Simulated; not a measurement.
**1T-NbSTe monolayer in a perpendicular field**

Aim: how the 1T-NbSTe monolayer screens a field along its normal, and what the field does to its bands. A positive field points along +c.

Calculated with an electronic-structure code; plane-wave DFT, PBE-D3(BJ), built-in PAW.

### Step 1. The starting structure

The cell holds 3 atoms: 1 Te, 1 Nb and 1 S. Cell: a = 3.724 Å, b = 3.724 Å, c = 37.574 Å, α = 90.0°, β = 90.0°, γ = 120.0°. Vacuum lies along c.

### Step 2. Relaxation

The starting cell is a guess, so the in-plane lattice and the atoms are relaxed first, with the slab cut off from its images along the normal.

File input.yaml:

```yaml
crystal:
  lattice:
    - [3.723864, 0.0, 0.0]
    - [-1.861932, 3.2249608242, 0.0]
    - [0.0, 0.0, 37.5739510811]
  atoms:
    - { symbol: Te, position: [0.6666666667, 0.3333333333, 0.4564332338] }
    - { symbol: Nb, position: [0.0, 0.0, 0.5072725113], spin: 1.0 }
    - { symbol: S, position: [0.3333333333, 0.6666666667, 0.5435667662] }
  periodic: [true, true, false]
magnetization:
  spin_polarized: true
kpoints:
  mp_grid: { grid: [12, 12, 1] }
hamiltonian:
  xc: pbe
  dispersion: d3bj
scf:
  occupations: { method: fermi_dirac, width: 0.05 }
  convergence: { dr2_threshold: 1.0e-09 }
relax:
  f_tol: 0.004
  max_steps: 90
  cell: {}
output:
  write_potential: true
  write_density: true
  volumetric_format: npy
```

Started as:

```bash
> dft run input.yaml --threads 2 --pin off --max-ram 3072MiB --backend cpu --events-out ev --progress --plain --runs-dir out
```

Numbers of over 12 decimals in the logs are rounded to 6 here.

What it wrote:

```text
Warning: relax.cell: scf.convergence.dr2_threshold = 1e-9 eV is looser than the 1.70263214704e-10 eV advised for a relaxation that steers and ends on the stress (1e-10 eV for each atom of the cell: 3, times the square of relax.cell.stress_2d_tol = 0.05 N/m over 13.3 Å (the atoms' height at the walk's start and 5 Å past either face), 3.767e-2 GPa, over a crystal's default 0.05). What an SCF threshold leaves in a stress goes as its square root, and in the free energy as the threshold itself, and one threshold admits the most on a small cell: [figures from the program's tests cut] Set scf.convergence.dr2_threshold to 1.70263214704e-10 eV or tighter. [rest of the remark cut]
Engine: dft, x86_64-unknown-linux-gnu
Pseudopotentials: kind: paw
Pseudopotential: Te, paw, valence charge 16, recommended cutoff 420 eV (normal), Te.paw
Pseudopotential: Nb, paw, valence charge 13, recommended cutoff 420 eV (normal), Nb.paw
Pseudopotential: S, paw, valence charge 6, recommended cutoff 420 eV (normal), S.paw
Functional definition: PBE
  parameter kappa = 0.804
  parameter beta = 0.066725
  exchange = pbe_x(kappa = kappa, mu = beta*pi^2/3)
  correlation = pbe_c(beta = beta)
Crystal: 3 atoms, lattice volume = 451.237 Å³
Basis set: ecut = 420 eV, 8861 PW (Γ), exchange–correlation on 50×50×512 points (8 copies of the dense FFT grid, shifted against one another)
Bands: 22, of which v1, the nominal top of the filled ones, is band 18 counted from 1 (17 counted from 0)
Symmetry: 6 space group operations
Space group: P3m1 (ITA 156), of the structure as read, at distance tolerance 7.7e-5 Å
Magnetic group: BNS 156.49 (UNI 1279), of the structure as read, at distance tolerance 7.7e-5 Å
k-points: 19 of 144 (time reversal used)
Non-local potential: Te, projectors of the file, l = 0: 2, l = 1: 2, l = 2: 2, l = 3: 2
Non-local potential: Nb, projectors of the file, l = 0: 3, l = 1: 2, l = 2: 2, l = 3: 1
Non-local potential: S, projectors of the file, l = 0: 2, l = 1: 2, l = 2: 2
PAW form: soft (Blöchl's): semilocal exchange-correlation on the pseudo side does not see the compensation charge
PAW one-centre angular grid: Te, 590 points (default); XC on 64 Gauss nodes
PAW one-centre angular grid: Nb, 590 points (default); XC on 64 Gauss nodes
PAW one-centre angular grid: S, 110 points (default); XC on 64 Gauss nodes
Initial density: superposition of atomic densities (neutral atoms: chi_scale 0, normalization atom)
Starting moments: Σ|m| = 1 μB on 1 of 3 sites
Initial wavefunctions: pseudopotential atomic-orbital guess
Functional: x = pbe(κ = 0.804, μ = 0.219515), c = pbe(β = 0.066725)
SCF iter   1: F=—  HF=-12437.527237 eV  |F-HF|=—  |Δ(HF+E_count)|=         —  Δρ=1.24e-2 (↑1.24e-2 ↓1.03e-2)  dr2=4.36e0  dr2_m=2.13e-2  M=0.709 μB ∫|m|=0.831 μB  β_m=0.30  ethr=3.10e-3  ⟨swp⟩=15.8  Hψ=6858  notcnv=0
Mixer restart at iter 1: flushing history
preconditioner: auto → LDOS  [metal: Δε(μ)=0.117 eV  Ē_g=7.364 eV  σ=0.050 eV  W_gap=0.50  n_scr=20 (ndim 8)  ℏωp=7.2 eV  f_vac=0.797  D(μ)=1.55/eV (n_scr^D=8)]
spin=Collinear: LDOS preconditioning applied to the charge; magnetization (m = ρ↑ − ρ↓) channel mixes plain (no charge-response kernel on spin).
SCF iter   2: F=—  HF=-12437.141440 eV  |F-HF|=—  |Δ(HF+E_count)|=   3.86e-1  Δρ=7.58e-3 (↑7.58e-3 ↓6.42e-3)  dr2=1.54e0  dr2_m=1.02e-2  M=0.687 μB ∫|m|=0.817 μB  β_m=0.49  ethr=3.10e-3  ⟨swp⟩=3.1  Hψ=1736  notcnv=0
SCF iter   3: F=—  HF=-12437.138387 eV  |F-HF|=—  |Δ(HF+E_count)|=   3.05e-3  Δρ=2.22e-3 (↑2.08e-3 ↓2.22e-3)  dr2=3.79e-2  dr2_m=1.14e-3  M=0.649 μB ∫|m|=0.774 μB  β_m=0.65  ethr=3.10e-3  ⟨swp⟩=3.2  Hψ=1782  notcnv=0
SCF iter   4: F=—  HF=-12437.154039 eV  |F-HF|=—  |Δ(HF+E_count)|=         —  Δρ=1.22e-3 (↑1.22e-3 ↓7.21e-4)  dr2=6.77e-3  dr2_m=3.14e-3  M=0.541 μB ∫|m|=0.640 μB  β_m=0.65  ethr=1.08e-4  ⟨swp⟩=3.2  Hψ=2282  notcnv=0
SCF iter   5: F=—  HF=-12437.154130 eV  |F-HF|=—  |Δ(HF+E_count)|=   9.14e-5  Δρ=5.45e-4 (↑5.45e-4 ↓5.41e-4)  dr2=8.32e-5  dr2_m=1.19e-3  M=0.506 μB ∫|m|=0.594 μB  β_m=0.83  ethr=1.93e-5  ⟨swp⟩=3.3  Hψ=1829  notcnv=0
SCF iter   6: F=—  HF=-12437.155331 eV  |F-HF|=—  |Δ(HF+E_count)|=   1.20e-3  Δρ=3.98e-4 (↑3.76e-4 ↓3.98e-4)  dr2=3.77e-4  dr2_m=5.85e-4  M=0.428 μB ∫|m|=0.499 μB  β_m=0.86  ethr=2.38e-7  ⟨swp⟩=4.3  Hψ=2141  notcnv=0
SCF iter   7: F=—  HF=-12437.156161 eV  |F-HF|=—  |Δ(HF+E_count)|=   8.29e-4  Δρ=2.78e-4 (↑2.78e-4 ↓2.72e-4)  dr2=3.26e-5  dr2_m=3.04e-4  M=0.339 μB ∫|m|=0.392 μB  β_m=0.15  ethr=2.38e-7  ⟨swp⟩=4.1  Hψ=2122  notcnv=0
SCF iter   8: F=—  HF=-12437.156340 eV  |F-HF|=—  |Δ(HF+E_count)|=   1.79e-4  Δρ=2.20e-4 (↑2.16e-4 ↓2.20e-4)  dr2=6.54e-5  dr2_m=1.72e-4  M=0.302 μB ∫|m|=0.348 μB  β_m=0.31  ethr=9.30e-8  ⟨swp⟩=3.3  Hψ=1921  notcnv=0
SCF iter   9: F=—  HF=-12437.157002 eV  |F-HF|=—  |Δ(HF+E_count)|=   6.62e-4  Δρ=1.07e-4 (↑1.07e-4 ↓1.05e-4)  dr2=5.86e-5  dr2_m=2.60e-5  M=0.148 μB ∫|m|=0.166 μB  β_m=0.80  ethr=9.30e-8  ⟨swp⟩=4.5  Hψ=2595  notcnv=0
SCF iter  10: F=—  HF=-12437.157176 eV  |F-HF|=—  |Δ(HF+E_count)|=   1.74e-4  Δρ=3.85e-5 (↑3.85e-5 ↓3.66e-5)  dr2=1.36e-5  dr2_m=2.62e-6  M=0.116 μB ∫|m|=0.131 μB  β_m=0.72  ethr=9.30e-8  ⟨swp⟩=3.1  Hψ=1844  notcnv=0
SCF iter  11: F=—  HF=-12437.157190 eV  |F-HF|=—  |Δ(HF+E_count)|=   1.36e-5  Δρ=2.02e-5 (↑2.02e-5 ↓1.68e-5)  dr2=3.11e-6  dr2_m=1.23e-6  M=0.108 μB ∫|m|=0.123 μB  β_m=0.81  ethr=3.87e-8  ⟨swp⟩=2.9  Hψ=1758  notcnv=0
SCF iter  12: F=—  HF=-12437.157196 eV  |F-HF|=—  |Δ(HF+E_count)|=   6.39e-6  Δρ=1.18e-5 (↑1.15e-5 ↓1.18e-5)  dr2=1.83e-7  dr2_m=5.45e-7  M=0.095 μB ∫|m|=0.107 μB  β_m=0.87  ethr=8.89e-9  ⟨swp⟩=3.3  Hψ=1950  notcnv=0
SCF iter  13: F=—  HF=-12437.157199 eV  |F-HF|=—  |Δ(HF+E_count)|=   3.28e-6  Δρ=8.53e-6 (↑7.25e-6 ↓8.53e-6)  dr2=5.08e-8  dr2_m=2.52e-7  M=0.082 μB ∫|m|=0.093 μB  β_m=0.93  ethr=5.23e-10  ⟨swp⟩=5.1  Hψ=2742  notcnv=0
SCF iter  14: F=—  HF=-12437.157201 eV  |F-HF|=—  |Δ(HF+E_count)|=   1.33e-6  Δρ=5.18e-6 (↑4.62e-6 ↓5.18e-6)  dr2=3.40e-8  dr2_m=9.61e-8  M=0.073 μB ∫|m|=0.083 μB  β_m=0.97  ethr=1.45e-10  ⟨swp⟩=4.8  Hψ=2677  notcnv=0
SCF iter  15: F=—  HF=-12437.157202 eV  |F-HF|=—  |Δ(HF+E_count)|=   8.02e-7  Δρ=2.63e-6 (↑2.28e-6 ↓2.63e-6)  dr2=1.27e-8  dr2_m=2.33e-8  M=0.064 μB ∫|m|=0.072 μB  β_m=0.90  ethr=9.72e-11  ⟨swp⟩=5.0  Hψ=2804  notcnv=0
SCF iter  16: F=—  HF=-12437.157202 eV  |F-HF|=—  |Δ(HF+E_count)|=   3.04e-7  Δρ=8.71e-7 (↑8.71e-7 ↓8.65e-7)  dr2=1.06e-9  dr2_m=2.92e-9  M=0.056 μB ∫|m|=0.063 μB  β_m=0.89  ethr=3.63e-11  ⟨swp⟩=5.4  Hψ=2892  notcnv=0
[...]
relax step   5: F+E_penalty+E_count = -12437.44227126 eV  Δ(F+E_penalty+E_count) = -3.222e-3 eV  max|allowed force component| = 3.576e-2 eV/Å  Δτ_max = 0.0206 Å  P = -0.091 N/m  Ω = 396.087 Å³  energy of the carried Pulay correction = +1.147e-3 eV  fix = [c, alpha, beta]  reactions: c -0.000 N/m  (11 SCF iters, accepted)
[...]
relax step   6: F+E_penalty+E_count = -12437.44235889 eV  Δ(F+E_penalty+E_count) = -8.763e-5 eV  max|allowed force component| = 6.250e-3 eV/Å  Δτ_max = 0.0020 Å  P = +0.011 N/m  Ω = 395.674 Å³  energy of the carried Pulay correction = +1.156e-3 eV  fix = [c, alpha, beta]  reactions: c +0.000 N/m  (9 SCF iters, accepted)
[...]
relax step   7: F+E_penalty+E_count = -12437.44235987 eV  Δ(F+E_penalty+E_count) = -9.822e-7 eV  max|allowed force component| = 6.768e-5 eV/Å  Δτ_max = 0.0003 Å  P = -0.000 N/m  Ω = 395.723 Å³  energy of the carried Pulay correction = +1.155e-3 eV  fix = [c, alpha, beta]  reactions: c -0.000 N/m  (6 SCF iters, accepted)
Basis set: ecut = 420 eV, 7691 PW (Γ), exchange–correlation on 48×48×512 points (8 copies of the dense FFT grid, shifted against one another)
Initial wavefunctions: pseudopotential atomic-orbital guess (no wavefunctions were taken with the density)
iter 1 solved again at ethr=2.15e-7 eV; its pass at ethr=3.10e-3 eV (dr2=7.53e-5 eV) is discarded
SCF iter   1: F=—  HF=-12437.441366 eV  |F-HF|=—  |Δ(HF+E_count)|=         —  Δρ=2.76e-5 (↑2.76e-5 ↓2.76e-5)  dr2=2.05e-6  dr2_m=1.27e-11  M=-0.000 μB ∫|m|=0.000 μB  β_m=0.65  ethr=2.15e-7  ⟨swp⟩=6.3  Hψ=10968  notcnv=0
preconditioner: auto → LDOS  [metal: Δε(μ)=0.003 eV  Ē_g=7.456 eV  σ=0.050 eV  W_gap=0.01  n_scr=18 (ndim 8)  ℏωp=7.7 eV  f_vac=0.800  D(μ)=3.11/eV (n_scr^D=14)]
spin=Collinear: LDOS preconditioning applied to the charge; magnetization (m = ρ↑ − ρ↓) channel mixes plain (no charge-response kernel on spin).
SCF iter   2: F=—  HF=-12437.441334 eV  |F-HF|=—  |Δ(HF+E_count)|=   3.13e-5  Δρ=9.26e-6 (↑9.26e-6 ↓9.26e-6)  dr2=2.21e-7  dr2_m=6.85e-12  M=-0.000 μB ∫|m|=0.000 μB  β_m=0.56  ethr=5.85e-9  ⟨swp⟩=2.5  Hψ=1578  notcnv=0
SCF iter   3: F=—  HF=-12437.441335 eV  |F-HF|=—  |Δ(HF+E_count)|=   4.10e-7  Δρ=2.39e-6 (↑2.39e-6 ↓2.39e-6)  dr2=1.57e-8  dr2_m=6.75e-12  M=-0.000 μB ∫|m|=0.000 μB  β_m=0.64  ethr=6.31e-10  ⟨swp⟩=3.3  Hψ=1772  notcnv=0
SCF iter   4: F=—  HF=-12437.441335 eV  |F-HF|=—  |Δ(HF+E_count)|=   8.64e-8  Δρ=4.61e-7 (↑4.57e-7 ↓4.61e-7)  dr2=2.29e-9  dr2_m=4.62e-12  M=-0.000 μB ∫|m|=0.000 μB  β_m=0.75  ethr=4.49e-11  ⟨swp⟩=3.3  Hψ=1929  notcnv=0
SCF iter   5: F=—  HF=-12437.441335 eV  |F-HF|=—  |Δ(HF+E_count)|=   5.05e-9  Δρ=9.68e-8 (↑9.05e-8 ↓9.68e-8)  dr2=1.88e-10  dr2_m=2.05e-12  M=-0.000 μB ∫|m|=0.000 μB  β_m=0.66  ethr=6.55e-12  ⟨swp⟩=3.1  Hψ=1423  notcnv=0
SCF iter   6: F=-12437.441335 eV  HF=-12437.441335 eV  |F-HF|=1.51e-9  |Δ(HF+E_count)|=   1.66e-9  Δρ=4.67e-8 (↑2.80e-8 ↓4.67e-8)  dr2=3.27e-11  dr2_m=7.93e-13  M=-0.000 μB ∫|m|=0.000 μB  ethr=1.00e-12  ⟨swp⟩=11.0  Hψ=6392  notcnv=0
the starting moments were not kept: the SCF closed with an absolute magnetisation of 1.4e-5 μB, where they sum to 1 μB in size (1 site). That is at most 0.1 of that sum. Measured as dr2_m measures the in/out step, that magnetisation stands 3.3e-11 eV from none, at or under the dr2_threshold of 1.0e-9 eV: it is no larger than a step whose dr2_m would equal this threshold.
SCF 8 converged in 6 iterations: F = -12437.441335 eV  dr2 = 3.27e-11
relax step   8: F+E_penalty+E_count = -12437.44133481 eV  Δ(F+E_penalty+E_count) = +1.025e-3 eV  max|allowed force component| = 4.004e-4 eV/Å  Δτ_max = 0.0000 Å  P = -0.004 N/m  Ω = 395.723 Å³  fix = [c, alpha, beta]  reactions: c -0.000 N/m  stress off target by 3.97e-3 N/m on what of the cell is left free  SCF on the basis re-selected at this cell (its energy is not comparable with the rows above)  (6 SCF iters)
basis re-selected at this cell: Δ(F+E_penalty+E_count) = +1.025e-3 eV, ΔP = -0.004 N/m vs the last step (what re-selecting the basis moved, of the pressure what is left beyond the Pulay correction that the steps carried, after the strain that the cell walked since its last selection, with what the two solves' SCF thresholds leave and, on support functions, any second-order correction that the steps lacked; it is no measure of the basis error at this ecutwfc). The dense FFT grid was sized anew with the basis: this SCF ran on 24×24×256 points, the steps before it on 25×25×256, so part of this shift can come from that change (see relax.cell in the input reference). [rest of the remark cut]
WARN: The input density's exchange-correlation potential varies sharply where the density is thin. Do not read a vacuum level from v_tot or v_xc, or from such a field of the output density. On a cell that repeats whose density bears no net charge and no dipole along the vacuum's axis use v_es (v_loc + v_h of the components); under efield.dipole_correction with no amplitude use v_es + v_field, which holds any external [...]
SCF converged after 6 iterations
Magnetization: -0.0000 μB (17.5000 up, 17.5000 down)
Absolute magnetization: 0.0000 μB (∫|ρ↑−ρ↓|, with the PAW one-centre terms)
Spin contamination: 0.0000 ħ² per cell (⟨S²⟩ above its minimum at these occupations)
Per-site moments (μB) at R_I (Å): [(2.1055002082178282e-7, 1.161038), (-7.529104732963542e-6, 1.015762), (-6.788578744653962e-7, 1.015762)]
Free energy (F): -12437.441335 eV
Harris-Foulkes:  -12437.441335 eV  (|F-HF|=1.51e-9)
Internal energy: -12437.417099 eV  (E = F + TS)
E sigma→0 (E₀):  -12437.429217 eV
Entropy (-TS):   -0.024236 eV (-8.079 meV/atom)
Fermi energy:    -4.743394 eV
--- Per-component energies (eV) ---
  E_band       = -925.200741
  E_kinetic    = 681.720180
  E_local      = -84043.966221  (includes V_loc(G=0)·N_el)
  E_nonlocal   = -162.423125
  E_hartree    = 41748.223168
  E_xc         = -397.072428
  E_vxc        = -404.701748  (∫ρ·V_xc dr)
  E_paw        = -8336.013344  (= ΣΔE_a)
  E_vpaw       = -492.276395  (= ΣTr[D̂ρ^β])
  E_aug_tail   = -0.000168  (compensation charges beyond the density's cutoff)
  E_ewald      = 38073.157963
  E_disp       = -1.043124  (pairwise vdW)
  E_smearing   = -0.024236  (= −TS)
  E_closure    = 0.000000  (closes the sum)
  Σ components = -12437.441335   (vs F -12437.441335, Δ=0.00e0)
--- Forces (eV/Å), atoms counted from 1 ---
  atom   1  Te     0.00000000     0.00000000    -0.00040054
  atom   2  Nb     0.00000000    -0.00000000     0.00028442
  atom   3  S      0.00000000    -0.00000000     0.00011584
  max |Σ_I F_I| component: 2.81e-7 eV/Å
--- 2D stress c σ (N/m, compression-positive) ---
       -0.003969      -0.000000      -0.000000
       -0.000000      -0.003969      -0.000000
       -0.000000      -0.000000      -0.000000
  P = ½ c Tr σ = -0.0040 N/m
--- Band table (eV; the first three rows and the last of 38) ---
  k-point 0 ↑: bands = [... 14 lower, -7.4973, -4.7433, -4.7433, -4.3910, -3.9010, -3.9010, -1.1398, -0.8595]
  k-point 1 ↑: bands = [... 14 lower, -7.2109, -5.2837, -5.0115, -4.5524, -3.6891, -3.6397, -1.3610, -0.9875]
  k-point 2 ↑: bands = [... 14 lower, -6.9992, -6.3992, -5.3801, -4.7467, -3.6127, -3.3159, -1.8695, -1.1270]
  k-point 18 ↓: bands = [... 14 lower, -8.0162, -7.9324, -7.6230, -3.9058, -3.6408, -3.5384, -1.3810, -0.8178]
  the weakly bound empty levels are not read free of the cell's end (no_gap_told)
--- Relaxed structure (7 steps of the walk, 7 accepted, 1 SCFs on fresh bases) ---
  F+E_penalty+E_count = -12437.44133481 eV   max|allowed force component| = 4.004e-4 eV/Å   (the final SCF, on the basis selected at the relaxed cell)
  cell:  # Å, volume = 395.7234 Å³
    - [3.487282, 0, 0]
    - [-1.743641, 3.020075, 0]
    - [0, 0, 37.5739510811]
  atoms:
    - { symbol: Te, position: [0.666667, 0.333333, 0.454950] }
    - { symbol: Nb, position: [0, 0, 0.507296] }
    - { symbol: S, position: [0.333333, 0.666667, 0.545027] }
```

Elapsed: 3.6 min, on 2 threads of Intel Xeon Platinum 8375C at 2.90GHz (Ice Lake), shared host; peak memory 0.93 GiB; 7 min of CPU time.

Step by step:

| step | energy less that of the first step (eV) | largest force component (eV/Å) | volume (Å³) |
| --- | --- | --- | --- |
| 1 | 0.0000 | 0.6015 | 451.24 |
| 2 | -0.2433 | 0.6688 | 409.22 |
| 3 | -0.2538 | 0.3963 | 382.16 |
| 4 | -0.2818 | 0.2446 | 397.30 |
| 5 | -0.2851 | 0.0358 | 396.09 |
| 6 | -0.2852 | 0.0063 | 395.67 |
| 7 | -0.2852 | 0.0001 | 395.72 |
| 8* | -0.2841 | 0.0004 | 395.72 |

Relaxation steps marked * repeat the geometry before them on a plane-wave basis chosen anew for their cell, so energy and pressure can jump there.

Forces are held to the 6 operations that the run works with; a distortion that breaks them can't arise in this run.

| cell as run | before | after | change |
| --- | --- | --- | --- |
| a (Å) | 3.724 | 3.487 | -6.4 % |
| b (Å) | 3.724 | 3.487 | -6.4 % |

The atoms that moved most (Å, along periodic axes as changes of fractional coordinates times the final cell, across vacuum about the mean position):

| atom | dx | dy | dz | length |
| --- | --- | --- | --- | --- |
| Te1 | 0.000 | 0.000 | -0.056 | 0.056 |
| S3 | 0.000 | 0.000 | 0.055 | 0.055 |

The relaxed structure:

```cif
data_structure
_symmetry_space_group_name_H-M 'P 1'
_symmetry_Int_Tables_number 1
_cell_length_a 3.4873
_cell_length_b 3.4873
_cell_length_c 37.5740
_cell_angle_alpha 90.000
_cell_angle_beta 90.000
_cell_angle_gamma 120.000
_cell_volume 395.72
loop_
_atom_site_label
_atom_site_type_symbol
_atom_site_fract_x
_atom_site_fract_y
_atom_site_fract_z
_atom_site_occupancy
Te1 Te 0.66667 0.33333 0.45495 1
Nb2 Nb 0.00000 0.00000 0.50730 1
S3 S 0.33333 0.66667 0.54503 1
```

Numbers from this step:

| Item | Value |
| --- | --- |
| energy at zero smearing | -12437.4292 eV |

The lattice constant a goes from 3.724 to 3.487 Å.

[end of part 1 of 2]

[Logs are printed without paths, hosts, clocks, repeated set-up lines and the standing remarks that a program may print on its own settings, such as how far it seeks lower states.]

[Hosts, paths, dates, database ids (printed as entryN), source tags and the programs' standing remarks are cut or masked in the printed files.]

[Maps of the electrostatic potential energy from the program leave out the sawtooth potential of an applied field or a dipole correction, so their vacuum need not be flat; planar profiles and work functions include it.]
